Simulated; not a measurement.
# Barriers and T(E) in SiC/GaN/Cd, part 2 of 5

Aim: where the metal's Fermi level sits in the semiconductor's gap in SiC/GaN/Cd, and what the stack passes. The semiconductor is SiC zinc blende(111), undoped, with its far face capped by hydrogen, and the metal is Cd hcp(0001), with GaN zinc blende(111) between them (whole bilayers). After relaxation the nearest pair at the metal is Cd–Ga at 3.02 Å, at a slant. The common net has a side of 3.097 Å, which strains the semiconductor by +0.0 %, the layer between by -3.7 % and the metal by +2.2 %, against typed lattice constants near PBE's. The first steps treat the bulk crystals alone.

PBE DFT, plane waves, PAW files (the session's first sound run).

So far. Step 2 (The strained electrode, 6 atoms, electrode SiC zinc …): Little changed from the start: no atom moved by 0.005 Å and no cell edge by 0.1 %.

### Step 3. Layer spacing of the electrode, 2 atoms, electrode Cd hcp(0001)

System of this step: Cd. The structure is hexagonal, space group P6_3/mmc (No. 194). Conventional cell: a = 3.097 Å, b = 3.097 Å, c = 5.612 Å, α = 90.00°, β = 90.00°, γ = 120.00°. Cd has 12 Cd at 3.10 to 3.33 Å nearest.

The electrode is held to the junction's net and relaxed along the normal; its spacing is used for the ideal lead layers.

Contents of input.yaml:

```yaml
crystal:
  lattice:
    - [3.097, 0.0, 0.0]
    - [-1.5485, 2.6820806755, 0.0]
    - [0.0, 0.0, 5.6117722772]
  atoms:
    - { symbol: Cd, position: [0.0, 0.0, 0.0] }
    - { symbol: Cd, position: [0.3333333333, 0.6666666667, 0.5] }
kpoints:
  mp_grid: { grid: [12, 12, 6] }
scf:
  occupations: { method: fermi_dirac, width: 0.1 }
  max_iter: 150
hamiltonian:
  xc: pbe
relax:
  f_tol: 0.01
  max_steps: 40
  cell: { fix: [a, b, angles] }
```

On the command line:

```
$ dft run input.yaml --threads 4 --pin off --max-ram 16384MiB --backend cpu --events-out ev --progress --plain --runs-dir out
```

Numbers of over 12 decimals in the logs are rounded to 6 here.

The program printed:

```text
[...]
Crystal: 2 atoms, lattice volume = 46.614 Å³
Basis set: ecut = 420 eV, 907 PW (Γ), exchange–correlation on 48×48×80 points (8 copies of the dense FFT grid, shifted against one another)
Bands: 24, of which v1, the nominal top of the filled ones, is band 20 counted from 1 (19 counted from 0)
Symmetry: 24 space group operations
[...]
k-points: 76 of 864
[...]
SCF iter   1: F=—  HF=-16508.894528 eV  |F-HF|=—  |Δ(HF+E_count)|=         —  Δρ=6.00e-4  dr2=1.10e-4  ethr=1.77e-3  ⟨swp⟩=5.6  Hψ=6995  notcnv=0
[...]
SCF iter   6: F=-16508.895151 eV  HF=-16508.895151 eV  |F-HF|=7.64e-11  |Δ(HF+E_count)|=   3.71e-8  Δρ=2.66e-6  dr2=2.79e-9  ethr=1.00e-10  ⟨swp⟩=1.9  Hψ=6083  notcnv=0
SCF 1 converged in 6 iterations: F = -16508.895151 eV  dr2 = 2.79e-9
[...]
relax step   1: F+E_penalty+E_count = -16508.89515131 eV  Δ(F+E_penalty+E_count) = +0.000e0 eV  max|allowed force component| = 1.295e-16 eV/Å  Δτ_max = 0.0000 Å  P = -0.816 GPa  Ω = 46.614 Å³  fix = [a, b, alpha, beta, gamma]  reactions: a -1.506, b -1.506 GPa  (6 SCF iters, dr2 threshold 1.00e-7 eV, accepted)
Crystal: 2 atoms, lattice volume = 46.876 Å³
Basis set: ecut = 420 eV, 919 PW (Γ), exchange–correlation on 48×48×80 points (8 copies of the dense FFT grid, shifted against one another)
[...]
SCF iter   4: F=-16508.895924 eV  HF=-16508.895924 eV  |F-HF|=2.43e-8  |Δ(HF+E_count)|=   9.10e-8  Δρ=1.12e-5  dr2=6.11e-8  ethr=5.00e-10  ⟨swp⟩=2.2  Hψ=6456  notcnv=0
SCF 2 converged in 4 iterations: F = -16508.895924 eV  dr2 = 6.11e-8
relax step   2: F+E_penalty+E_count = -16508.89592359 eV  Δ(F+E_penalty+E_count) = -7.723e-4 eV  max|allowed force component| = 1.110e-16 eV/Å  Δτ_max = 0.0000 Å  P = -1.009 GPa  Ω = 46.876 Å³  energy of the carried Pulay correction = -9.728e-5 eV  fix = [a, b, alpha, beta, gamma]  reactions: a -1.760, b -1.760 GPa  (4 SCF iters, dr2 threshold 2.00e-7 eV, accepted)
Crystal: 2 atoms, lattice volume = 48.684 Å³
Basis set: ecut = 420 eV, 943 PW (Γ), exchange–correlation on 48×48×80 points (8 copies of the dense FFT grid, shifted against one another)
[...]
SCF iter   5: F=-16508.894233 eV  HF=-16508.894233 eV  |F-HF|=6.37e-9  |Δ(HF+E_count)|=   2.50e-7  Δρ=1.68e-5  dr2=9.76e-8  ethr=5.00e-10  ⟨swp⟩=2.4  Hψ=6445  notcnv=0
SCF 3 converged in 5 iterations: F = -16508.894233 eV  dr2 = 9.76e-8
relax step   3: F+E_penalty+E_count = -16508.89423292 eV  Δ(F+E_penalty+E_count) = +1.691e-3 eV  max|allowed force component| = 7.401e-17 eV/Å  Δτ_max = 0.0000 Å  P = -2.146 GPa  Ω = 48.684 Å³  energy of the carried Pulay correction = -7.448e-4 eV  fix = [a, b, alpha, beta, gamma]  (5 SCF iters, dr2 threshold 2.00e-7 eV, rejected (line search))
[...]
relax step   4: F+E_penalty+E_count = -16508.89705139 eV  Δ(F+E_penalty+E_count) = -1.128e-3 eV  max|allowed force component| = 3.701e-17 eV/Å  Δτ_max = 0.0000 Å  P = -1.478 GPa  Ω = 47.558 Å³  energy of the carried Pulay correction = -3.460e-4 eV  fix = [a, b, alpha, beta, gamma]  reactions: a -2.273, b -2.273 GPa  (8 SCF iters, accepted)
[...]
relax step   5: F+E_penalty+E_count = -16508.89705436 eV  Δ(F+E_penalty+E_count) = -2.979e-6 eV  max|allowed force component| = 7.401e-17 eV/Å  Δτ_max = 0.0000 Å  P = -1.565 GPa  Ω = 47.693 Å³  energy of the carried Pulay correction = -3.947e-4 eV  fix = [a, b, alpha, beta, gamma]  reactions: a -2.352, b -2.352 GPa  (4 SCF iters, dr2 threshold 3.13e-8 eV, accepted)
[...]
SCF iter   6: F=-16508.897423 eV  HF=-16508.897423 eV  |F-HF|=3.64e-12  |Δ(HF+E_count)|=  3.64e-12  Δρ=4.27e-8  dr2=6.86e-13  ethr=1.00e-12  ⟨swp⟩=5.0  Hψ=6510  notcnv=0
SCF 6 converged in 6 iterations: F = -16508.897423 eV  dr2 = 6.86e-13
relax step   6: F+E_penalty+E_count = -16508.89742338 eV  Δ(F+E_penalty+E_count) = -3.690e-4 eV  max|allowed force component| = 6.939e-17 eV/Å  Δτ_max = 0.0000 Å  P = -1.569 GPa  Ω = 47.693 Å³  fix = [a, b, alpha, beta, gamma]  reactions: a -2.354, b -2.354 GPa  stress off target by 1.79e-3 GPa on what of the cell is left free  SCF on the basis re-selected at this cell (its energy is not comparable with the rows above)  (6 SCF iters)
basis re-selected at this cell: Δ(F+E_penalty+E_count) = -3.690e-4 eV, ΔP = -0.004 GPa vs the last step (what re-selecting the basis moved, of the pressure what is left beyond the Pulay correction that the steps carried, after the strain that the cell walked since its last selection, with what the two solves' SCF thresholds leave and, on support functions, any second-order correction that the steps lacked; it is no m [...]
SCF converged after 6 iterations
Free energy (F): -16508.897423 eV
[...]
Internal energy: -16508.871415 eV  (E = F + TS)
E sigma→0 (E₀):  -16508.884419 eV
Entropy (-TS):   -0.026008 eV (-13.004 meV/atom)
Fermi energy:    12.956690 eV
[...]
--- Stress (GPa, compression-positive) ---
       -2.354364      -0.000000       0.000000
        0.000000      -2.354364       0.000000
        0.000000       0.000000       0.001790
  P = ⅓ Tr σ = -1.5690 GPa (-15.690 kbar)
--- Relaxed structure (5 steps of the walk, 4 accepted, 1 SCFs on fresh bases) ---
[...]
cell:  # Å, volume = 47.6933 Å³
    - [3.097000, 0, 0.0]
    - [-1.548500, 2.682081, 0.0]
    - [0.0, 0.0, 5.741746]
  atoms:
    - { symbol: Cd, position: [9.251858539620045e-18, -5.088522196306338e-17, 0.0] }
    - { symbol: Cd, position: [0.333333, 0.666667, 0.5] }
```

Wall time 4.7 s (4 threads of Arm Neoverse V2, shared host); peak memory 0.38 GiB.

Relaxation path:

```tsv
step	energy less that of the first step (eV)	largest force component (eV/Å)	pressure (GPa)	volume (Å³)
1	0.0000	0.0000	-0.82	46.61
2	-0.0008	0.0000	-1.01	46.88
3	0.0009	0.0000	-2.15	48.68
4	-0.0019	0.0000	-1.48	47.56
5	-0.0019	0.0000	-1.57	47.69
6*	-0.0023	0.0000	-1.57	47.69
```

Relaxation steps marked * repeat the geometry before them on a plane-wave basis chosen anew for their cell, so energy and pressure can jump there. Relaxation step 3 was tried and not accepted.

Forces are held to the 24 operations that the run works with; a distortion that breaks them can't arise in this run.

```tsv
conventional cell, symmetrised	before	after	change
a (Å)	3.097	3.097	-0.0 %
b (Å)	3.097	3.097	-0.0 %
c (Å)	5.612	5.742	+2.3 %
volume (Å³/atom)	23.31	23.85	+2.3 %
```

Final coordinates:

```cif
data_structure
_symmetry_space_group_name_H-M 'P 1'
_symmetry_Int_Tables_number 1
_cell_length_a 3.0970
_cell_length_b 3.0970
_cell_length_c 5.7417
_cell_angle_alpha 90.000
_cell_angle_beta 90.000
_cell_angle_gamma 120.000
_cell_volume 47.69
loop_
_atom_site_label
_atom_site_type_symbol
_atom_site_fract_x
_atom_site_fract_y
_atom_site_fract_z
_atom_site_occupancy
Cd1 Cd 0.00000 0.00000 0.00000 1
Cd2 Cd 0.33333 0.66667 0.50000 1
```

This step gave:

| Item | Value |
| --- | --- |
| free energy | -16508.8974 eV |
| Fermi energy | 12.96 eV |
| pressure | -1.569 GPa |

### Step 4. Relaxation

System of this step: SiC/GaN/Cd. The cell holds 18 atoms: 3 C, 3 Si, 3 N, 3 Ga, 5 Cd and 1 H. Cell: a = 3.097 Å, b = 3.097 Å, c = 42.885 Å, α = 90.0°, β = 90.0°, γ = 120.0°. Vacuum lies along c.

The bonds at the contact set its dipole, and with it the barrier heights, so the interface is relaxed first in a short slab. The dipole correction removes the field between the unlike outer faces.

Contents of input.yaml:

```yaml
crystal:
  lattice:
    - [3.097, 0.0, 0.0]
    - [-1.5485, 2.6820806755, 0.0]
    - [0.0, 0.0, 42.8852783203]
  atoms:
    - { symbol: C, position: [0.0, 0.0, 0.1865442015] }
    - { symbol: Si, position: [0.33333333, 0.66666667, 0.2012862486] }
    - { symbol: C, position: [0.33333333, 0.66666667, 0.2455123898] }
    - { symbol: Si, position: [0.66666667, 0.33333333, 0.2602544368] }
    - { symbol: C, position: [0.66666667, 0.33333333, 0.3044805781] }
    - { symbol: Si, position: [0.0, 0.0, 0.3192226251] }
    - { symbol: "N", position: [0.0, 0.0, 0.3628273322] }
    - { symbol: Ga, position: [0.33333333, 0.66666667, 0.3785420571] }
    - { symbol: "N", position: [0.33333333, 0.66666667, 0.4256862316] }
    - { symbol: Ga, position: [0.66666667, 0.33333333, 0.4414009564] }
    - { symbol: "N", position: [0.66666667, 0.33333333, 0.488545131] }
    - { symbol: Ga, position: [0.0, 0.0, 0.5042598558] }
    - { symbol: Cd, position: [0.33333333, 0.66666667, 0.5517449039] }
    - { symbol: Cd, position: [0.0, 0.0, 0.6171726276] }
    - { symbol: Cd, position: [0.33333333, 0.66666667, 0.6826003512] }
    - { symbol: Cd, position: [0.0, 0.0, 0.7480280749] }
    - { symbol: Cd, position: [0.33333333, 0.66666667, 0.8134557985] }
    - { symbol: H, position: [0.0, 0.0, 0.1608943738] }
kpoints:
  mp_grid: { grid: [8, 8, 1] }
scf:
  occupations: { method: fermi_dirac, width: 0.1 }
  max_iter: 150
hamiltonian:
  xc: pbe
efield:
  axis: 3
  dipole_correction: true
relax:
  f_tol: 0.04
  max_steps: 60
output:
  forces: true
```

The program printed:

```text
[...]
Crystal: 18 atoms, lattice volume = 356.222 Å³
Basis set: ecut = 420 eV, 6923 PW (Γ), exchange–correlation on 48×48×576 points (8 copies of the dense FFT grid, shifted against one another)
Bands: 108, of which v1, the nominal top of the filled ones, is band 90 counted from 1 (89 counted from 0)
Symmetry: 6 space group operations
[...]
k-points: 10 of 64 (time reversal used)
[...]
SCF iter   1: F=—  HF=-56452.093139 eV  |F-HF|=—  |Δ(HF+E_count)|=         —  Δρ=4.16e-3  dr2=5.92e0  ethr=1.77e-3  p=-0.059 e·Å  D=-3.00e-2 V/Å  ΔV_dip=1.29 eV  dr2_dipole=4.49e0  V_vac-E_F(+/−)=3.58/2.30 eV  ⟨swp⟩=7.8  Hψ=4671  notcnv=0  defer=27
efield: sawtooth ramp at fractional position 0.9372 (placed from the atoms, in the widest stretch of the axis that holds none; the zero of the levels goes with the place), width 0.1000; the density the first Hamiltonian is built on has a dipole p = -0.059 e·Å; the dipole correction subtracts the counter field D = -3.00e-2 V/Å, which shifts the + side's vacuum level by +1.29 eV against the − side's; the planar-averaged density in the ramp window peaks in size at 8.7e-5 e/Å³
[...]
SCF iter   2: F=—  HF=-56452.072432 eV  |F-HF|=—  |Δ(HF+E_count)|=   2.07e-2  Δρ=4.87e-3  dr2=1.55e0  ethr=1.77e-3  p=-0.022 e·Å  D=-1.13e-2 V/Å  ΔV_dip=0.49 eV  dr2_dipole=4.64e-1  V_vac-E_F(+/−)=3.79/3.31 eV  ⟨swp⟩=2.8  Hψ=1432  notcnv=0  defer=53
[...]
SCF iter   7: F=-56451.979904 eV  HF=-56451.979916 eV  |F-HF|=1.27e-5  |Δ(HF+E_count)|=   1.21e-5  Δρ=3.17e-5  dr2=1.27e-5  ethr=2.23e-8  p=-0.076 e·Å  D=-3.84e-2 V/Å  ΔV_dip=1.64 eV  dr2_dipole=2.19e-6  V_vac-E_F(+/−)=3.78/2.13 eV  ⟨swp⟩=3.1  Hψ=3920  notcnv=0
WARN: efield: at this solve's end the planar-averaged density reaches 3.81e-5 e/Å³ inside the ramp window [0.9139, 0.0605] (bound 1e-5 e/Å³); by the running means of the window's planes the mean density over a ramp is at most 3.02e-5 e/Å³, which is held to the bound (the quickstart, § The vacuum guard, A window that rings); the window's nearer edge stands 4.31 Å from this solve's nearest atom along the axis. Its work [...]
SCF 1 converged in 7 iterations: F = -56451.979904 eV  dr2 = 1.27e-5
[...]
relax step   1: F+E_penalty+E_count = -56451.97990365 eV  Δ(F+E_penalty+E_count) = +0.000e0 eV  max|allowed force component| = 2.249e0 eV/Å  Δτ_max = 0.0000 Å  (7 SCF iters, dr2 threshold 4.00e-5 eV, accepted)
[...]
SCF iter   1: F=—  HF=-56452.524394 eV  |F-HF|=—  |Δ(HF+E_count)|=         —  Δρ=5.10e-3  dr2=2.15e-1  ethr=1.22e-4  p=-0.076 e·Å  D=-3.84e-2 V/Å  ΔV_dip=1.64 eV  dr2_dipole=4.01e-2  V_vac-E_F(+/−)=3.79/2.14 eV  ⟨swp⟩=1.3  Hψ=3634  notcnv=0  defer=42
efield: sawtooth ramp at fractional position 0.9372 (handed on by an earlier solve), width 0.1000; the density the first Hamiltonian is built on has a dipole p = -0.076 e·Å; the dipole correction subtracts the counter field D = -3.84e-2 V/Å, which shifts the + side's vacuum level by +1.64 eV against the − side's; the planar-averaged density in the ramp window peaks in size at 3.8e-5 e/Å³
[...]
SCF iter   2: F=—  HF=-56452.513822 eV  |F-HF|=—  |Δ(HF+E_count)|=   1.06e-2  Δρ=3.38e-3  dr2=9.63e-2  ethr=1.20e-4  p=-0.104 e·Å  D=-5.26e-2 V/Å  ΔV_dip=2.26 eV  dr2_dipole=1.43e-4  V_vac-E_F(+/−)=3.76/1.51 eV  ⟨swp⟩=2.9  Hψ=2045  notcnv=0  defer=42
[...]
SCF iter   5: F=-56452.489909 eV  HF=-56452.489999 eV  |F-HF|=9.05e-5  |Δ(HF+E_count)|=   1.28e-5  Δρ=9.37e-5  dr2=9.93e-5  ethr=5.59e-8  p=-0.082 e·Å  D=-4.14e-2 V/Å  ΔV_dip=1.78 eV  dr2_dipole=1.11e-5  V_vac-E_F(+/−)=3.75/1.98 eV  ⟨swp⟩=3.9  Hψ=4589  notcnv=0
[...]
SCF 2 converged in 5 iterations: F = -56452.489909 eV  dr2 = 9.93e-5
relax step   2: F+E_penalty+E_count = -56452.48990895 eV  Δ(F+E_penalty+E_count) = -5.100e-1 eV  max|allowed force component| = 1.209e0 eV/Å  Δτ_max = 0.1949 Å  (5 SCF iters, dr2 threshold 1.00e-4 eV, accepted)
SCF iter   1: F=—  HF=-56452.737416 eV  |F-HF|=—  |Δ(HF+E_count)|=         —  Δρ=5.12e-3  dr2=3.95e-1  ethr=2.14e-3  p=-0.082 e·Å  D=-4.14e-2 V/Å  ΔV_dip=1.78 eV  dr2_dipole=1.46e-1  V_vac-E_F(+/−)=3.76/1.99 eV  ⟨swp⟩=4.3  Hψ=2647  notcnv=0  defer=34
[...]
SCF iter   6: F=-56452.700909 eV  HF=-56452.700928 eV  |F-HF|=1.85e-5  |Δ(HF+E_count)|=   1.16e-5  Δρ=5.49e-5  dr2=2.83e-5  ethr=5.11e-8  p=-0.084 e·Å  D=-4.27e-2 V/Å  ΔV_dip=1.83 eV  dr2_dipole=7.10e-7  V_vac-E_F(+/−)=3.73/1.90 eV  ⟨swp⟩=4.9  Hψ=3668  notcnv=0
[...]
SCF 3 converged in 6 iterations: F = -56452.700909 eV  dr2 = 2.83e-5
relax step   3: F+E_penalty+E_count = -56452.70090915 eV  Δ(F+E_penalty+E_count) = -2.110e-1 eV  max|allowed force component| = 4.648e-1 eV/Å  Δτ_max = 0.1926 Å  (6 SCF iters, dr2 threshold 9.14e-5 eV, accepted)
[...]
relax step   4: F+E_penalty+E_count = -56452.71864317 eV  Δ(F+E_penalty+E_count) = -1.773e-2 eV  max|allowed force component| = 1.445e-1 eV/Å  Δτ_max = 0.1807 Å  (5 SCF iters, dr2 threshold 3.19e-5 eV, accepted)
[...]
relax step   5: F+E_penalty+E_count = -56452.72135906 eV  Δ(F+E_penalty+E_count) = -2.716e-3 eV  max|allowed force component| = 2.607e-2 eV/Å  Δτ_max = 0.0556 Å  (6 SCF iters, dr2 threshold 2.02e-6 eV, accepted)
[...]
SCF iter   3: F=-56452.721359 eV  HF=-56452.721359 eV  |F-HF|=4.32e-8  |Δ(HF+E_count)|=   3.06e-8  Δρ=2.72e-6  dr2=6.02e-8  ethr=5.59e-11  p=-0.084 e·Å  D=-4.29e-2 V/Å  ΔV_dip=1.84 eV  dr2_dipole=1.98e-9  V_vac-E_F(+/−)=3.80/1.96 eV  ⟨swp⟩=3.0  Hψ=3990  notcnv=0
[...]
SCF 6 converged in 3 iterations: F = -56452.721359 eV  dr2 = 6.02e-8
relax step   6: F+E_penalty+E_count = -56452.72135920 eV  Δ(F+E_penalty+E_count) = -1.390e-7 eV  max|allowed force component| = 2.595e-2 eV/Å  Δτ_max = 0.0000 Å  (3 SCF iters, accepted)
SCF converged after 3 iterations
Free energy (F): -56452.721359 eV
[...]
Internal energy: -56452.648684 eV  (E = F + TS)
E sigma→0 (E₀):  -56452.685022 eV
Entropy (-TS):   -0.072675 eV (-4.037 meV/atom)
Fermi energy:    7.924965 eV
Dipole field:    D = -0.042943 V/Å  (p = -0.084537 e·Å, saw-weighted, corrected)
Work function:   Φ+ = 3.7960 eV   Φ− = 1.9547 eV
Levels:          The Fermi level and band energies are counted from a zero that moves with the ramp; work functions are not
Vacuum region:   at the solve's end the planar-averaged density reaches 1.84e-5 e/Å³ inside the ramp window [0.9139, 0.0605] (bound 1e-5 e/Å³); by the running means of the window's planes the mean density over a ramp is at most 1.09e-5 e/Å³, which is held to the bound (the quickstart, § The vacuum guard, A window that rings)
[...]
--- Forces (eV/Å), atoms counted from 1 ---
  atom   1  C     -0.00000000     0.00000000    -0.00602409
  atom   2  Si     0.00000000    -0.00000000    -0.00274373
  atom   3  C     -0.00000000     0.00000000     0.00159917
  atom   4  Si     0.00000000    -0.00000000     0.01672025
  atom   5  C     -0.00000000     0.00000000    -0.01165646
  atom   6  Si     0.00000000    -0.00000000    -0.00526989
  atom   7  N     -0.00000000     0.00000000     0.02596233
  atom   8  Ga     0.00000000    -0.00000000    -0.01151240
  atom   9  N     -0.00000000     0.00000000    -0.00760363
  atom  10  Ga     0.00000000    -0.00000000     0.01782515
  atom  11  N     -0.00000000     0.00000000    -0.02191927
  atom  12  Ga     0.00000000    -0.00000000     0.01235822
  atom  13  Cd    -0.00000000     0.00000000    -0.00149640
  atom  14  Cd     0.00000000    -0.00000000    -0.00200728
  atom  15  Cd    -0.00000000     0.00000000     0.00154873
  atom  16  Cd     0.00000000    -0.00000000    -0.00734688
  atom  17  Cd    -0.00000000     0.00000000    -0.00136350
  atom  18  H      0.00000000    -0.00000000     0.00318539
  max |Σ_I F_I| component: 2.56e-4 eV/Å
--- Relaxed structure (6 steps of the walk, 6 accepted, 0 SCFs on fresh bases) ---
  F+E_penalty+E_count = -56452.72135920 eV   max|allowed force component| = 2.595e-2 eV/Å
  atoms:
    - { symbol: C, position: [2.8783559905348323e-17, -4.6944615276800925e-17, 0.188232] }
    - { symbol: Si, position: [0.333333, 0.666667, 0.202081] }
    - { symbol: C, position: [0.333333, 0.666667, 0.246337] }
    - { symbol: Si, position: [0.666667, 0.333333, 0.260785] }
    - { symbol: C, position: [0.666667, 0.333333, 0.305375] }
    - { symbol: Si, position: [2.8783559905348323e-17, -4.6944615276800925e-17, 0.319214] }
    - { symbol: N, position: [2.8783559905348323e-17, -4.6944615276800925e-17, 0.360948] }
    - { symbol: Ga, position: [0.333333, 0.666667, 0.379044] }
    - { symbol: N, position: [0.333333, 0.666667, 0.423520] }
    - { symbol: Ga, position: [0.666667, 0.333333, 0.441414] }
    - { symbol: N, position: [0.666667, 0.333333, 0.486086] }
    - { symbol: Ga, position: [2.8783559905348323e-17, -4.6944615276800925e-17, 0.504850] }
    - { symbol: Cd, position: [0.333333, 0.666667, 0.561738] }
    - { symbol: Cd, position: [2.8783559905348336e-17, -4.6944615276800906e-17, 0.621535] }
    - { symbol: Cd, position: [0.333333, 0.666667, 0.681887] }
    - { symbol: Cd, position: [2.878355990534832e-17, -4.694461527680091e-17, 0.742193] }
    - { symbol: Cd, position: [0.333333, 0.666667, 0.804777] }
    - { symbol: H, position: [2.8783559905348323e-17, -4.6944615276800925e-17, 0.162440] }
```

It took 44 s on 4 threads; peak memory 1.2 GiB; 2.9 min of CPU time.

This run has no spin polarisation although its electron count is odd.

The steps of the relaxation:

```tsv
step	energy less that of the first step (eV)	largest force component (eV/Å)
1	0.0000	2.2493
2	-0.5100	1.2095
3	-0.7210	0.4648
4	-0.7387	0.1445
5	-0.7415	0.0261
6	-0.7415	0.0259
```

The run keeps the 6 symmetry operations that it works with, so distortions that break them were not tested.

The atoms that moved most (Å):

```tsv
atom	dx	dy	dz	length
Cd13	0.000	0.000	0.429	0.429
Cd17	0.000	0.000	-0.372	0.372
Cd16	0.000	0.000	-0.250	0.250
Cd14	0.000	0.000	0.187	0.187
N11	0.000	0.000	-0.105	0.105
N9	0.000	0.000	-0.093	0.093
N7	0.000	0.000	-0.081	0.081
C1	0.000	0.000	0.072	0.072
```

Final coordinates:

```cif
data_structure
_symmetry_space_group_name_H-M 'P 1'
_symmetry_Int_Tables_number 1
_cell_length_a 3.0970
_cell_length_b 3.0970
_cell_length_c 42.8853
_cell_angle_alpha 90.000
_cell_angle_beta 90.000
_cell_angle_gamma 120.000
_cell_volume 356.22
loop_
_atom_site_label
_atom_site_type_symbol
_atom_site_fract_x
_atom_site_fract_y
_atom_site_fract_z
_atom_site_occupancy
C1 C 0.00000 0.00000 0.18823 1
Si2 Si 0.33333 0.66667 0.20208 1
C3 C 0.33333 0.66667 0.24634 1
Si4 Si 0.66667 0.33333 0.26078 1
C5 C 0.66667 0.33333 0.30538 1
Si6 Si 0.00000 0.00000 0.31921 1
N7 N 0.00000 0.00000 0.36095 1
Ga8 Ga 0.33333 0.66667 0.37904 1
N9 N 0.33333 0.66667 0.42352 1
Ga10 Ga 0.66667 0.33333 0.44141 1
N11 N 0.66667 0.33333 0.48609 1
Ga12 Ga 0.00000 0.00000 0.50485 1
Cd13 Cd 0.33333 0.66667 0.56174 1
Cd14 Cd 0.00000 0.00000 0.62154 1
Cd15 Cd 0.33333 0.66667 0.68189 1
Cd16 Cd 0.00000 0.00000 0.74219 1
Cd17 Cd 0.33333 0.66667 0.80478 1
H18 H 0.00000 0.00000 0.16244 1
```

Numbers from this step:

* free energy: -56452.7214 eV
* Fermi energy: 7.925 eV

The largest force component on a free atom ends at 0.026 eV/Å. At one or more of this run's solves the program warned of density in the dipole ramp over its bound, where dipole, forces and levels can be off.

[end of part 2 of 5]

[Logs are printed without paths, hosts, clocks, repeated set-up lines and the standing remarks that a program may print on its own settings, such as how far it seeks lower states.]

[Hosts, paths, dates, database ids (printed as entryN), source tags and the programs' standing remarks are cut or masked in the printed files.]
